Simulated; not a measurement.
## A low-energy model for KOsF3 (cubic perovskite) (Pm-3m): bands, U and J

Wanted: the parameters of a Hubbard-Kanamori model for KOsF3 (cubic perovskite) (Pm-3m).

Program: an electronic-structure code. Level of theory: non-magnetic PBE, then constrained RPA, plane waves, PAW. Results are calculated unless marked as measured.

The structure was built from a prototype and need not be the compound's stable phase.

## 1. The structure

The structure is cubic, space group Pm-3m (No. 221). Conventional cell: a = 4.266 Å, b = 4.266 Å, c = 4.266 Å, α = 90.00°, β = 90.00°, γ = 90.00°. K has 12 F at 3.02 Å nearest. Nearest to Os lie 6 F at 2.13 Å. F has 2 Os at 2.13 Å and 4 K at 3.02 Å nearest. Farther neighbours and most contacts between anions are not listed.

The structure was relaxed with PBE. The structure type comes from a generator and need not be one that this composition takes. The structure was generated from a model, not taken from a measurement. The runs that relaxed it are not among those shown. The program's search for lower electronic states was switched off, so nothing shows that the state found is the lowest. Spin-orbit coupling is left out unless a step names it. The default PAW set here is soft_2. Its files were made with PBE.

## 2. PBE bands and orbital weights

This step: DFT, PBE, plane waves, PAW.

Input file input.yaml:

```yaml
crystal:
  lattice:
    - [0.0, -4.26574231, 0.0]
    - [0.0, 0.0, 4.26574231]
    - [-4.26574231, 0.0, 0.0]
  atoms:
    - { symbol: K, position: [0.0, 0.0, 0.0] }
    - { symbol: Os, position: [0.5, 0.5, 0.5] }
    - { symbol: F, position: [0.5, 0.5, 0.0] }
    - { symbol: F, position: [0.5, 0.0, 0.5] }
    - { symbol: F, position: [0.0, 0.5, 0.5] }
kpoints:
  mp_grid: { grid: [8, 8, 8] }
  band_path:
    path:
      - [[0.0, 0.0, 0.0], [0.0, 0.5, 0.0], [0.5, 0.5, 0.0], [0.0, 0.0, 0.0], [0.5, 0.5, 0.5], [0.0, 0.5, 0.0]]
      - [[0.5, 0.5, 0.5], [0.5, 0.5, 0.0]]
    npoints: 10
hamiltonian:
  xc: pbe
scf:
  occupations: { method: gaussian, width: 0.08 }
  n_extra_bands: 19
  max_iter: 150
  lower_state_search: "off"
output:
  eigenvalues: true
  forces: true
  stress: true
  fatbands: true
  write_density: true
  write_potential: true
  elf: true
  volumetric_format: npy
```

Started as:

```
dft run input.yaml --threads 4 --pin off --max-ram 9216MiB --backend cpu --events-out ev --progress --plain --runs-dir out
```

Numbers of over 12 decimals in the logs are rounded to 6 here.

Output:

```text
scf.n_extra_bands = 19 over 23 filled bands (N_el = 46.0): the run solves 42 bands
Engine: dft, aarch64-unknown-linux-gnu
Pseudopotentials: kind: paw
Pseudopotential: K, paw, valence charge 9, recommended cutoff 420 eV (normal), K.paw
Pseudopotential: Os, paw, valence charge 16, recommended cutoff 420 eV (normal), Os.paw
Pseudopotential: F, paw, valence charge 7, recommended cutoff 420 eV (normal), F.paw
Functional definition: PBE
  parameter kappa = 0.804
  parameter beta = 0.066725
  exchange = pbe_x(kappa = kappa, mu = beta*pi^2/3)
  correlation = pbe_c(beta = beta)
Crystal: 5 atoms, lattice volume = 77.622 Å³
Basis set: ecut = 420 eV, 1503 PW (Γ), exchange–correlation on 60×60×60 points (8 copies of the dense FFT grid, shifted against one another)
Bands: 42, of which v1, the nominal top of the filled ones, is band 23 counted from 1 (22 counted from 0)
Symmetry: 48 space group operations
Space group: Pm-3m (ITA 221), of the structure as read, at distance tolerance 4.3e-5 Å
k-points: 35 of 512
Non-local potential: K, projectors of the file, l = 0: 3, l = 1: 2, l = 2: 2
Non-local potential: Os, projectors of the file, l = 0: 3, l = 1: 2, l = 2: 2, l = 3: 1
Non-local potential: F, projectors of the file, l = 0: 2, l = 1: 2, l = 2: 1
PAW form: soft (Blöchl's): semilocal exchange-correlation on the pseudo side does not see the compensation charge
PAW one-centre angular grid: K, 110 points (default); XC on 64 Gauss nodes
PAW one-centre angular grid: Os, 590 points (default); XC on 64 Gauss nodes
PAW one-centre angular grid: F, 110 points (default); XC on 64 Gauss nodes
Initial density: superposition of atomic densities (neutral atoms: chi_scale 0, normalization atom), corrected by the library's trained network
Initial wavefunctions: pseudopotential atomic-orbital guess
Functional: x = pbe(κ = 0.804, μ = 0.219515), c = pbe(β = 0.066725)
SCF iter   1: F=—  HF=-15345.232308 eV  |F-HF|=—  |Δ(HF+E_count)|=         —  Δρ=9.46e-3  dr2=2.14e-2  ethr=1.77e-3  ⟨swp⟩=5.3  Hψ=6312  notcnv=0  defer=237
preconditioner: auto → LDOS  [metal: Δε(μ)=0.064 eV  Ē_g=19.686 eV  σ=0.080 eV  W_gap=0.42  n_scr=18 (ndim 8)  ℏωp=25.3 eV  f_vac=0.081  D(μ)=2.88/eV (n_scr^D=26)  β→1.0]
SCF iter   2: F=—  HF=-15345.233848 eV  |F-HF|=—  |Δ(HF+E_count)|=   1.54e-3  Δρ=2.55e-3  dr2=4.14e-3  ethr=4.66e-5  ⟨swp⟩=2.1  Hψ=2256  notcnv=0  defer=312
SCF iter   3: F=—  HF=-15345.232724 eV  |F-HF|=—  |Δ(HF+E_count)|=   1.12e-3  Δρ=1.39e-3  dr2=9.83e-4  ethr=8.99e-6  ⟨swp⟩=2.0  Hψ=1747  notcnv=0  defer=312
SCF iter   4: F=—  HF=-15345.232526 eV  |F-HF|=—  |Δ(HF+E_count)|=   1.99e-4  Δρ=5.17e-4  dr2=1.73e-4  ethr=2.14e-6  ⟨swp⟩=2.6  Hψ=1546  notcnv=0  defer=312
SCF iter   5: F=—  HF=-15345.232484 eV  |F-HF|=—  |Δ(HF+E_count)|=   4.10e-5  Δρ=1.10e-4  dr2=8.91e-6  ethr=3.75e-7  ⟨swp⟩=2.1  Hψ=1472  notcnv=0  defer=312
SCF iter   6: F=—  HF=-15345.232177 eV  |F-HF|=—  |Δ(HF+E_count)|=   3.07e-4  Δρ=4.14e-5  dr2=3.81e-7  ethr=1.94e-8  ⟨swp⟩=2.0  Hψ=1890  notcnv=0  defer=312
SCF iter   7: F=-15345.232177 eV  HF=-15345.232177 eV  |F-HF|=2.67e-8  |Δ(HF+E_count)|=   4.75e-8  Δρ=1.68e-5  dr2=4.60e-8  ethr=2.17e-10  ⟨swp⟩=15.0  Hψ=10352  notcnv=0
SCF 1 converged in 7 iterations: F = -15345.232177 eV  dr2 = 4.60e-8
  greatest PAW one-centre occupation: 1.000 electrons in one spin orbital (limit 2), on the Os atom at site 1 (counted from 0), in its partial waves of l = 0
NSCF: frozen V_eff on 62 k-points
SCF converged after 7 iterations
Free energy (F): -15345.232177 eV
Harris-Foulkes:  -15345.232177 eV  (|F-HF|=2.67e-8)
Internal energy: -15345.222349 eV  (E = F + TS)
E sigma→0 (E₀):  -15345.227263 eV
Entropy (-TS):   -0.009828 eV (-1.966 meV/atom)
Fermi energy:    9.192255 eV
--- Per-component energies (eV) ---
  E_band       = -459.988702
  E_kinetic    = 1443.040760
  E_local      = -4069.894862  (includes V_loc(G=0)·N_el)
  E_nonlocal   = 230.678744
  E_hartree    = 1563.105044
  E_xc         = -639.305725
  E_vxc        = -752.793315  (∫ρ·V_xc dr)
  E_paw        = -10395.714260  (= ΣΔE_a)
  E_vpaw       = -437.236787  (= ΣTr[D̂ρ^β])
  E_aug_tail   = 0.005918  (compensation charges beyond the density's cutoff)
  E_ewald      = -3477.137968
  E_smearing   = -0.009828  (= −TS)
  E_closure    = 0.000000  (closes the sum)
  Σ components = -15345.232177   (vs F -15345.232177, Δ=0.00e0)
--- Forces (eV/Å), atoms counted from 1 ---
  atom   1  K      0.00000000    -0.00000000     0.00000000
  atom   2  Os    -0.00000000     0.00000000    -0.00000000
  atom   3  F     -0.00000000    -0.00000000     0.00000000
  atom   4  F     -0.00000000     0.00000000    -0.00000000
  atom   5  F     -0.00000000     0.00000000     0.00000000
  max |Σ_I F_I| component: 1.37e-28 eV/Å
--- Stress (GPa, compression-positive) ---
       -0.011000      -0.000000       0.000000
       -0.000000      -0.011000       0.000000
       -0.000000       0.000000      -0.011000
  P = ⅓ Tr σ = -0.0110 GPa (-0.110 kbar)
--- Band table (eV; the first three rows and the last of 35) ---
  k-point 0: bands = [... 19 lower, 2.9314, 7.5854, 7.5854, 7.5854, 9.0926, 9.0926, 9.3172, 13.8155, ... 15 higher]
  k-point 1: bands = [... 19 lower, 2.9147, 7.5941, 7.7305, 7.7305, 9.0987, 9.2864, 9.6916, 13.9058, ... 15 higher]
  k-point 2: bands = [... 19 lower, 2.8933, 7.6155, 8.0741, 8.0741, 9.1127, 9.5398, 10.7534, 14.0343, ... 15 higher]
  k-point 34: bands = [... 19 lower, 3.3764, 9.2485, 9.2485, 9.2485, 12.3782, 12.3782, 13.6889, 13.6889, ... 15 higher]
```

Elapsed: 6.3 s, on 4 threads of Arm Neoverse N1, shared host; peak memory 0.44 GiB; 24 s of CPU time.

The column dr2 measures how far the density is from self-consistency, as an energy; F and HF (Harris–Foulkes) agree once it is small.

This step gave:

```
pressure : -0.01100 GPa
```

Electronic bands along the path, in eV, zero at the Fermi level:

```csv
point,band 20,band 21,band 22,band 23,band 24,band 25,band 26,band 27
Γ,-6.26,-1.61,-1.61,-1.61,-0.10,-0.10,0.12,4.62
halfway,-6.30,-1.58,-1.12,-1.12,-0.08,0.35,1.56,4.84
X,-6.33,-1.55,-0.64,-0.64,-0.06,0.69,3.55,4.02
halfway,-6.03,-1.08,-0.64,-0.32,0.23,1.93,4.08,4.18
M,-5.83,-0.63,-0.63,0.03,0.28,3.18,4.47,5.57
halfway,-6.10,-1.10,-1.10,-0.73,0.16,1.49,2.06,5.07
Γ,-6.26,-1.61,-1.61,-1.61,-0.10,-0.10,0.12,4.62
halfway,-6.06,-0.74,-0.71,-0.71,1.50,1.50,2.51,5.45
R,-5.82,0.06,0.06,0.06,3.19,3.19,4.50,4.50
halfway,-5.99,-0.71,-0.33,-0.29,1.50,2.15,4.15,4.50
X,-6.33,-1.55,-0.64,-0.64,-0.06,0.69,3.55,4.02
jump to R,-5.82,0.06,0.06,0.06,3.19,3.19,4.50,4.50
halfway,-5.82,-0.31,-0.31,0.04,1.76,3.18,4.49,5.04
M,-5.83,-0.63,-0.63,0.03,0.28,3.18,4.47,5.57
```

Of the projections kept (Os 5d, F 2p), the largest for each band there; the rest of the weight can lie on other orbitals:

```csv
point,band 20,band 21,band 22,band 23,band 24,band 25,band 26,band 27
Γ,F 2p 0.99,Os 5d 0.99,Os 5d 0.99,Os 5d 0.99,Os 5d 0.92,Os 5d 0.92,-,-
X,F 2p 0.99,Os 5d 1.00,Os 5d 0.87,Os 5d 0.87,Os 5d 0.92,Os 5d 0.55,F 2p 0.09,Os 5d 0.23
M,F 2p 1.00,Os 5d 0.87,Os 5d 0.87,Os 5d 0.82,Os 5d 0.78,Os 5d 0.72,F 2p 0.16,F 2p 0.02
Γ,F 2p 0.99,Os 5d 0.99,Os 5d 0.99,Os 5d 0.99,Os 5d 0.92,Os 5d 0.92,-,-
R,F 2p 1.00,Os 5d 0.82,Os 5d 0.82,Os 5d 0.82,Os 5d 0.72,Os 5d 0.72,-,-
X,F 2p 0.99,Os 5d 1.00,Os 5d 0.87,Os 5d 0.87,Os 5d 0.92,Os 5d 0.55,F 2p 0.09,Os 5d 0.23
```

ELF in the ac plane at fractional y = 0.500, with atoms of Os and F within 0.2 Å of it. It is the smooth field of the valence electrons, not physical close to the nuclei.

Ten even steps from '0' (0.00) to '9' (0.81), each cell a mean:
```
00027987995100
00014799862000
21001244321001
64112211121125
98413654652269
99722776861389
68821554641497
89822775751498
99513775762279
86212321232147
32001122211012
00002588741000
00026998984100
00038986996200
```
Columns run along a (4.3 Å), rows up along c (4.3 Å). Atoms in or near the plane, at fractional coordinates: Os at (0.50, 0.50), F at (0.50, 0.00), F at (0.00, 0.50).

Valence density in the ac plane at fractional y = 0.500, with atoms of Os and F within 0.2 Å of it. It is the smooth field of the valence electrons, not physical close to the nuclei.

Values in e/Å³, 14 rows by 14 columns, each cell a mean:
```
 0  0  0  0  0  2  6  9  5  1  0  0  0  0
 0  0  0  0  0  1  2  3  2  1  0  0  0  0
 0  0  0  0  0  0  1  1  1  0  0  0  0  0
 0  0  0  0  0  1  1  1  1  0  0  0  0  0
 1  1  0  0  1  2  3  3  2  1  0  0  1  1
 7  4  1  0  1  4  6  7  6  2  1  1  2  5
12  7  2  1  1  4  7  8  7  3  1  1  3  9
 9  5  1  0  1  4  7  7  6  3  1  1  2  6
 3  2  1  0  1  2  4  4  4  2  1  0  1  2
 1  0  0  0  0  1  1  1  1  1  0  0  0  0
 0  0  0  0  0  0  0  1  0  0  0  0  0  0
 0  0  0  0  0  1  1  2  1  0  0  0  0  0
 0  0  0  0  0  2  5  7  4  1  0  0  0  0
 0  0  0  0  1  3  9 12  7  1  0  0  0  0
```
Columns run along a (4.3 Å), rows up along c (4.3 Å). Atoms in or near the plane, at fractional coordinates: Os at (0.50, 0.50), F at (0.50, 0.00), F at (0.00, 0.50).

## 3. Constrained RPA: Os d, bands v3 to c2, 4×4×4 mesh, medium accuracy

Constrained RPA screens the interaction with every transition except those inside the target bands, which a later many-body model would treat itself.

This step: constrained RPA on PBE, plane waves, PAW.

input.yaml, the sections that differ from step 2:

```yaml
kpoints:
  mp_grid: { grid: [8, 8, 8] }
output:
  crpa:
    kmesh: [4, 4, 4]
    target_bands: [v3, c2]
    projections: [{ species: Os, l: d, shell: 5 }]
  local_orbitals:
    kmesh: [8, 8, 8]
    orbitals: [{ species: Os, l: d, shell: 5 }]
    window: { bands: [v3, c2] }
    seedname: lo
# crystal, hamiltonian, scf: as in step 2
```

Output:

```text
[...]
Crystal: 5 atoms, lattice volume = 77.622 Å³
Basis set: ecut = 420 eV, 1503 PW (Γ)
Bands: 42, of which v1, the nominal top of the filled ones, is band 23 counted from 1 (22 counted from 0)
Symmetry: 48 space group operations
[...]
k-points: 35 of 512
[...]
SCF iter   1: F=—  HF=-15345.232350 eV  |F-HF|=—  |Δ(HF+E_count)|=         —  Δρ=9.46e-3  dr2=2.14e-2  ethr=1.77e-3  ⟨swp⟩=5.3  Hψ=6312  notcnv=0  defer=237
[...]
SCF iter   6: F=-15345.232506 eV  HF=-15345.232506 eV  |F-HF|=3.47e-8  |Δ(HF+E_count)|=   2.03e-6  Δρ=8.56e-6  dr2=4.83e-8  ethr=2.17e-10  ⟨swp⟩=10.0  Hψ=7386  notcnv=0
SCF 1 converged in 6 iterations: F = -15345.232506 eV  dr2 = 4.83e-8
[...]
NSCF: frozen V_eff on 38 k-points
[...]
cRPA screening: q 1/64
cRPA screening: q 2/64
cRPA screening: q 8/64 (q-point 3)
cRPA screening: q 11/64 (q-point 6)
cRPA screening: q 23/64 (q-point 7)
cRPA screening: q 35/64 (q-point 11)
cRPA screening: q 38/64 (q-point 22)
cRPA screening: q 46/64 (q-point 23)
cRPA screening: q 58/64 (q-point 27)
cRPA screening: q 64/64 (q-point 43)
SCF converged after 6 iterations
Free energy (F): -15345.232506 eV
[...]
Internal energy: -15345.222634 eV  (E = F + TS)
E sigma→0 (E₀):  -15345.227570 eV
Entropy (-TS):   -0.009872 eV (-1.974 meV/atom)
Fermi energy:    9.191928 eV
[...]
--- Band table (eV; the first three rows and the last of 35) ---
  k-point 0: bands = [... 19 lower, 2.9314, 7.5855, 7.5855, 7.5855, 9.0917, 9.0917, 9.3172, 13.8155, ... 15 higher]
  k-point 1: bands = [... 19 lower, 2.9146, 7.5942, 7.7306, 7.7306, 9.0977, 9.2857, 9.6913, 13.9058, ... 15 higher]
  k-point 2: bands = [... 19 lower, 2.8933, 7.6156, 8.0741, 8.0741, 9.1117, 9.5393, 10.7529, 14.0342, ... 15 higher]
  k-point 34: bands = [... 19 lower, 3.3763, 9.2486, 9.2486, 9.2486, 12.3769, 12.3769, 13.6890, 13.6890, ... 15 higher]
--- cRPA (band scheme, projected local orbitals): target bands 21..25 (1-based), 5 Wannier function(s), 4×4×4 mesh, 50 bands' worth read of 55 solved, ecut_chi 136.0 eV, v(q+G=0) probe_charge, pair densities all_electron ---
  bands read: the sum over 50 bands ends inside a degenerate multiplet in 7 slots, whose members it reads at an even weight; the widest, k=42: bands 49 to 51 (counted from 1) at 2/3 each
  χ-basis size per q: N_G = 257..288
  window electrons = 6.0000, filled by tetrahedron_uncorrected; constrained ε̄⁻¹(q = 0, 0) head = 0.367100; min gauge Gram eig = 0.5160
  Kanamori averages over each shell's own Wannier functions (sites counted from 0, functions from 1):
    Site 1, 5D, 5 of 5 d orbitals (Wannier functions 1, 2, 3, 4, 5; wannier90's mr 1, 2, 3, 4, 5):
      screened: U = 4.8960 eV, U' = 4.1638 eV, J = 0.3347 eV
      screened d-shell averages: U_bar = F0 = 4.3103 eV, J_bar = 0.4812 eV
      screened, to within: U = 8.0e-3 eV, U' = 8.0e-3 eV, J = 6.1e-4 eV
      screened d-shell averages, to within: U_bar = 6.8e-3 eV, J_bar = 9.2e-4 eV
      bare: V = 12.7105 eV, V' = 11.7223 eV, J = 0.4648 eV
      bare d-shell averages: V_bar = F0 = 11.9199 eV, J_bar = 0.6624 eV
  Hermiticity witness max|P − P†| over intra, direct and exchange elements: 5.33e-15 eV (screened), 4.61e-19 eV (bare)
  Reality witness max|Im| over intra, direct and exchange elements: 1.07e-17 eV (screened), 3.23e-17 eV (bare)
```

It took 2.3 min on 4 threads; peak memory 0.62 GiB; 8.8 min of CPU time.

Numbers from this step:

- U: 4.896 eV
- U prime (inter-orbital): 4.164 eV
- J: 0.3347 eV
- bare V: 12.71 eV
- bare J: 0.4648 eV
- stated bound on U: 0.007920 eV
- U over bare V: 0.3852
- electrons in the window: 6.000
- head of the constrained inverse dielectric matrix: 0.3671
- least eigenvalue of the projection's overlap: 0.5160
- target functions: 5
- bands in the sums: 50
- r.m.s. miss of the model bands: 0.002413 eV
- width of the target bands: 4.793 eV
- weight of the projected orbitals in the window: 0.8376

On the Os d shell, screening brings the on-site interaction from 12.7 eV down to U = 4.90 eV.

Kanamori averages over each shell's functions. Crpa shells, by row:

```csv
site,element,shell,orbitals,U (eV),U' (eV),J (eV),bare V (eV),bare V' (eV),bare J (eV),bound on U (eV)
2,Os,5D,5,4.896,4.164,0.3347,12.71,11.72,0.4648,0.00792
```

Density-density elements U_iijj, eV. U matrix, by row:

| orbital | Os2 dz2 | Os2 dxz | Os2 dyz | Os2 dx2-y2 | Os2 dxy |
| --- | --- | --- | --- | --- | --- |
| Os2 dz2 | 4.453 | 4.22 | 4.22 | 3.689 | 3.968 |
| Os2 dxz | 4.22 | 5.191 | 4.377 | 4.052 | 4.377 |
| Os2 dyz | 4.22 | 4.377 | 5.191 | 4.052 | 4.377 |
| Os2 dx2-y2 | 3.689 | 4.052 | 4.052 | 4.453 | 4.305 |
| Os2 dxy | 3.968 | 4.377 | 4.377 | 4.305 | 5.191 |

Exchange elements U_ijji, eV. J matrix, by row:

```csv
orbital,Os2 dz2,Os2 dxz,Os2 dyz,Os2 dx2-y2,Os2 dxy
Os2 dz2,-,0.271,0.271,0.382,0.372
Os2 dxz,0.271,-,0.38,0.338,0.38
Os2 dyz,0.271,0.38,-,0.338,0.38
Os2 dx2-y2,0.382,0.338,0.338,-,0.237
Os2 dxy,0.372,0.38,0.38,0.237,-
```

Projected local orbitals of the target window. The electronic bands at the labelled points (eV, zero at the Fermi level; # counts the bands kept):

```csv
point,#1,#2,#3,#4,#5
Γ,-1.61,-1.61,-1.61,-0.10,-0.10
halfway,-1.58,-1.12,-1.12,-0.08,0.35
X,-1.55,-0.64,-0.64,-0.06,0.69
halfway,-1.08,-0.64,-0.32,0.23,1.93
M,-0.63,-0.63,0.03,0.28,3.18
halfway,-1.10,-1.10,-0.73,0.16,1.49
Γ,-1.61,-1.61,-1.61,-0.10,-0.10
halfway,-0.74,-0.71,-0.71,1.50,1.50
R,0.06,0.06,0.06,3.19,3.19
halfway,-0.71,-0.33,-0.29,1.50,2.15
X,-1.55,-0.64,-0.64,-0.06,0.69
jump to R,0.06,0.06,0.06,3.19,3.19
halfway,-0.31,-0.31,0.04,1.76,3.18
M,-0.63,-0.63,0.03,0.28,3.18
```

The same for Kohn-Sham, solved directly:

```csv
point,#1,#2,#3,#4,#5
Γ,-1.61,-1.61,-1.61,-0.10,-0.10
X,-1.55,-0.64,-0.64,-0.06,0.69
M,-0.63,-0.63,0.03,0.28,3.18
Γ,-1.61,-1.61,-1.61,-0.10,-0.10
R,0.06,0.06,0.06,3.19,3.19
X,-1.55,-0.64,-0.64,-0.06,0.69
R,0.06,0.06,0.06,3.19,3.19
M,-0.63,-0.63,0.03,0.28,3.18
```

The first set of electronic bands as a text plot (rows in eV):

```
    3.1 |              **                    *****        *******
    2.9 |             *  *                  *    **
    2.7 |            *                                     *
    2.5 |                 *                *      **
    2.3 |           *                                       *
    2.1 |                                           *
    1.9 |                  **            **        *
    1.7 |                                            *       *
    1.5 |          *         *          *           *
    1.3 |                                             *
    1.1 |         *                    *             * *
    0.9 |                     *                               *
    0.7 |      ***                                    * **
    0.5 |    **                *     **                        *
    0.3 |   *      **********   *   *                  *        *
    0.1 | **      *    **    ***             ****       * *******
   -0.1 |*********   **  *      ****        *    ***     * **
   -0.3 |           *     *                *      ****       *
   -0.5 |         **       **            **        * ***      **
   -0.7 |      ***********   *          *           *   **      *
   -0.9 |    **     **    *** *        *             *
   -1.1 |   *                *                        *
   -1.3 |  *      **          **     **                *
   -1.5 |*********              *****                   **
         Γ      X      M          Γ            R        X|R     M
```

Onsite levels, by row:

```
   orbital  level less Fermi level (eV)
   Os2 dz2                        1.272
   Os2 dxz                      -0.7075
   Os2 dyz                      -0.7075
Os2 dx2-y2                        1.272
   Os2 dxy                      -0.7075
```

Largest distinct elements between sites. Hoppings, by row:

| from | to | cell | distance (Å) | t (eV) |
| --- | --- | --- | --- | --- |
| Os2 dz2 | Os2 dz2 | 0 -1 0 | 4.266 | -0.5093 |
| Os2 dx2-y2 | Os2 dx2-y2 | 0 0 -1 | 4.266 | -0.3959 |
| Os2 dxz | Os2 dxz | 0 1 0 | 4.266 | -0.1995 |
| Os2 dz2 | Os2 dx2-y2 | 0 0 1 | 4.266 | 0.1963 |
| Os2 dz2 | Os2 dz2 | 1 0 0 | 4.266 | -0.1693 |
| Os2 dx2-y2 | Os2 dx2-y2 | -1 0 -1 | 6.033 | 0.1097 |
| Os2 dz2 | Os2 dz2 | 1 1 0 | 6.033 | 0.0714 |
| Os2 dx2-y2 | Os2 dz2 | 1 1 0 | 6.033 | 0.0663 |
| Os2 dz2 | Os2 dz2 | 0 -2 0 | 8.531 | -0.0582 |
| Os2 dx2-y2 | Os2 dx2-y2 | 0 -1 0 | 4.266 | -0.056 |
| Os2 dz2 | Os2 dz2 | 1 0 1 | 6.033 | -0.0435 |
| Os2 dx2-y2 | Os2 dx2-y2 | 2 0 0 | 8.531 | -0.0429 |

(Continued in part 2 of 2.)

[Paths, hosts, dates, memory and timing lines, banners, echoed tables and standing remarks are left out of the program output.]

[Logs are printed without paths, hosts, clocks, repeated set-up lines and the standing remarks that a program may print on its own settings, such as how far it seeks lower states.]

[Runs of the session that timed out or met a known fault of the program may be left out.]

[Hosts, paths, dates, database ids (printed as entryN), source tags and the programs' standing remarks are cut or masked in the printed files.]
